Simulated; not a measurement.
# Lattice dynamics of BaTe (model cell, started as zinc blende), part 3 of 3

Aim: the vibrations of BaTe (model cell, started as zinc blende), their spectra, and whether the structure is stable.

DFT PBEsol, scalar-relativistic, plane waves, norm-conserving pseudopotentials.

So far. Step 3 (Tight relaxation): The forces vanish by symmetry and the pressure is -0.005 GPa, within the tolerances set. The cell now holds 57.18 Å³/atom. Step 4 (Modes at Γ): Before it was imposed, the acoustic sum rule was missed by 0.0014 eV/Å² and the charge sum rule by 8.2e-4 e. Small misses are needed for a sound result but don't prove that mesh and cutoff are converged. The lowest optical mode is real, 110 cm⁻¹. The relaxed cell has a = 7.705 Å (conventional setting).

The structure was built from a prototype and need not be the compound's stable phase.

## Step 5: The dispersion (continued)

Phonopy on the run's constants, 13x13x13 mesh, Gaussian sigma 2.0 cm-1. Interpolated from a 2×2×2 q mesh. Partial phonon density of states against wavenumber; read off at these points; values in 1/cm⁻¹/cell:

```csv
wavenumber (cm⁻¹),Ba,Te
-5.0,1.0e-5,1.0e-5
0.0,3.3e-4,3.1e-4
5.0,0.00300,0.00284
10.0,0.0107,0.0104
15.0,0.0265,0.0269
20.0,0.0351,0.0367
25.0,0.0328,0.0353
30.0,0.0304,0.0332
35.0,0.0198,0.0219
40.0,0.0198,0.0222
45.0,0.0193,0.0220
50.0,0.00689,0.00759
55.0,0.00476,0.00510
60.0,0.00659,0.00731
65.0,0.00879,0.0103
70.0,0.0118,0.0149
75.0,0.0182,0.0264
77.5,0.0210,0.0327
80.0,0.0158,0.0268
85.0,0.00433,0.0109
90.0,0.00357,0.00484
95.0,0.0160,0.00739
100.0,0.0237,0.0143
105.0,0.0485,0.0412
110.0,0.170,0.157
115.0,0.0402,0.0332
120.0,0.0102,0.00915
125.0,0.00759,0.00730
130.0,0.00503,0.00508
135.0,0.00222,0.00233
140.0,8.4e-5,9.3e-5
145.0,0,0
```

Second derivatives of the energy by pair, one row for each kind of neighbour of each atom listed. Each entry sums the pair over the periodic images of the supercell that the q mesh stands for, and in a polar crystal it holds the long-range dipole part too. Force constants by pair, by row:

```csv
atom,neighbour,distance (Å),third of the trace (eV/Å²),along the pair's line (eV/Å²)
Ba1,itself,0,3.68,–
Ba1,Te,3.336,-0.7442,-2.059
Ba1,Ba,5.448,-0.1123,-0.5638
Ba1,Te,6.389,0.0068,-0.0061
Te2,itself,0,3.17,–
Te2,Ba,3.336,-0.7442,-2.059
Te2,Te,5.448,-0.0294,-0.3606
Te2,Ba,6.389,0.0068,-0.0061
```

Harmonic thermodynamic functions per atom, from the density of states. Interpolated from a 2×2×2 q mesh. Thermodynamic functions, by row:

| T (K) | F_vib (meV/atom) | S (J/mol-atom/K) | C_V (J/mol-atom/K) |
| --- | --- | --- | --- |
| 0 | 14.04 | 0 | 0 |
| 50 | 10.4 | 15.66 | 16.62 |
| 100 | -1.51 | 29.36 | 22.18 |
| 200 | -41.18 | 45.57 | 24.19 |
| 300 | -93.87 | 55.47 | 24.6 |
| 400 | -155.2 | 62.57 | 24.75 |
| 500 | -223 | 68.1 | 24.82 |
| 600 | -296 | 72.63 | 24.85 |
| 700 | -373.4 | 76.46 | 24.88 |
| 800 | -454.4 | 79.79 | 24.89 |
| 900 | -538.6 | 82.72 | 24.9 |
| 1000 | -625.7 | 85.34 | 24.91 |

Harmonic mean-square displacement, third of the trace. Interpolated from a 2×2×2 q mesh. Mean square displacements, by row:

```csv
T (K),Ba1 U_eq (Å²),Te2 U_eq (Å²)
0,0.00267,0.00296
100,0.01726,0.01884
300,0.05103,0.05569
600,0.1019,0.1112
```

Symmetry leaves 3 wavevectors to solve. The lowest mode among them, the acoustic zeros apart, lies at q = (0, 0, -0.5) and is real, 14.8 cm⁻¹.

## Step 6: Isotope substitution, element Ba, natural mass 137.327 amu

An isotope changes the mass and not the force constants, so no new electronic calculation is needed; the shifts show which modes move this element.

The same force constants with the mass of Ba changed from 137.327 to 133.905 u (phonopy, no LO-TO term). Both lists are sorted by frequency; levels can cross, so a row need not hold one and the same mode. Modes under 3 cm⁻¹ are left out. Isotope shifts, by row:

```
          q  rank  natural mass (cm⁻¹)  changed mass (cm⁻¹)
      0 0 0     4                110.1                110.8
      0 0 0     5                110.1                110.8
      0 0 0     6                110.1                110.8
   0 0 -0.5     1                14.77                14.86
   0 0 -0.5     2                14.77                14.86
   0 0 -0.5     3                82.13                82.52
   0 0 -0.5     4                108.4                109.2
   0 0 -0.5     5                109.1                109.8
   0 0 -0.5     6                109.1                109.8
0 -0.5 -0.5     1                28.81                28.98
0 -0.5 -0.5     2                28.81                28.98
0 -0.5 -0.5     3                93.86                93.86
0 -0.5 -0.5     4                99.53                100.8
0 -0.5 -0.5     5                106.9                107.6
0 -0.5 -0.5     6                106.9                107.6
```

A mode of this element alone would shift by +1.27 %. The highest zone-centre frequency without the field goes from 110.1 to 110.8 cm⁻¹ (+0.6 %). The product of the frequency ratios over all optical modes at Γ is 1.019; the product rule, (m/m′)^(3k/2) (M′/M)^(3/2) with k = 1 such atoms and M the mass of the cell, gives 1.019.

## Step 7: Isotope substitution, element Te, natural mass 127.6 amu

The same for Te, from 127.60 to 129.91 u.

A mode of this element alone would shift by -0.89 %. The highest zone-centre frequency without the field goes from 110.1 to 109.6 cm⁻¹ (-0.5 %). The product of the frequency ratios over all optical modes at Γ is 0.986; the product rule, (m/m′)^(3k/2) (M′/M)^(3/2) with k = 1 such atoms and M the mass of the cell, gives 0.986.

## Step 8: Results

| Quantity | Value |
| --- | --- |
| space group after relaxation (within 0.01 Å) | F-43m |
| volume per atom | 57.2 Å³ |
| gap on the k-mesh | 2.50 eV |
| highest optical mode at the zone centre (no LO-TO term) | 110 cm⁻¹ |
| top of the zone-centre spectrum with the field | 137 cm⁻¹ |
| lowest optical zone-centre mode | 110 cm⁻¹ |
| mean high-frequency dielectric constant | 4.08 |
| mean static dielectric constant | 6.32 |
| largest Born charge (third of the trace) | 2.04 e |
| lowest mode on the q mesh (acoustic modes at Γ apart) | 14.8 cm⁻¹ |
| highest frequency on the path or at a solved wavevector | 137 cm⁻¹ |
| zero-point energy per atom | 14.0 meV |
| heat capacity at 300 K | 24.6 J/(mol atoms K) |
| vibrational entropy at 300 K | 55.5 J/(mol atoms K) |
| Debye temperature (second moment) | 157 K |
| imaginary modes on the 2×2×2 q mesh | none |

In words: The structure is a minimum as far as tested: no mode is imaginary at the 3 irreducible wavevectors of the 2×2×2 mesh, and the softest away from the acoustic zeros lies at 15 cm⁻¹. Without the field, the optical modes at Γ form one degenerate level at 110 cm⁻¹. With the macroscopic field of the longitudinal modes the top of the zone-centre spectrum lies at 137 cm⁻¹, against 110 cm⁻¹ without it. Lattice motion raises the mean dielectric constant from 4.077 to 6.317. The strongest infrared line is at 110 cm⁻¹. Averaged over orientations, the strongest Raman line at 532 nm and 300 K is at 110 cm⁻¹, among the modes without the field; their longitudinal partners can be Raman active too. The program warns that the interpolation holds no quadrupole term, so branches close to Γ can be off in this crystal. Spin-orbit coupling is left out, which can matter for the heavy elements here. The starting cell was built on a prototype and not taken from a measurement, so the phase need not exist. These are harmonic frequencies at zero temperature: anharmonic shifts, linewidths and thermal expansion are left out.

Run time: 47 s on 4 threads of Intel Xeon Platinum 8488C (Sapphire Rapids), shared host (DFPT phonons, PBEsol, BaTe, 2 atoms, k-mesh 6×6×6, cutoff 1120 eV, q-mesh 2×2×2).

[Logs are printed without paths, hosts, clocks, repeated set-up lines and the standing remarks that a program may print on its own settings, such as how far it seeks lower states.]

[Hosts, paths, dates, database ids (printed as entryN), source tags and the programs' standing remarks are cut or masked in the printed files.]
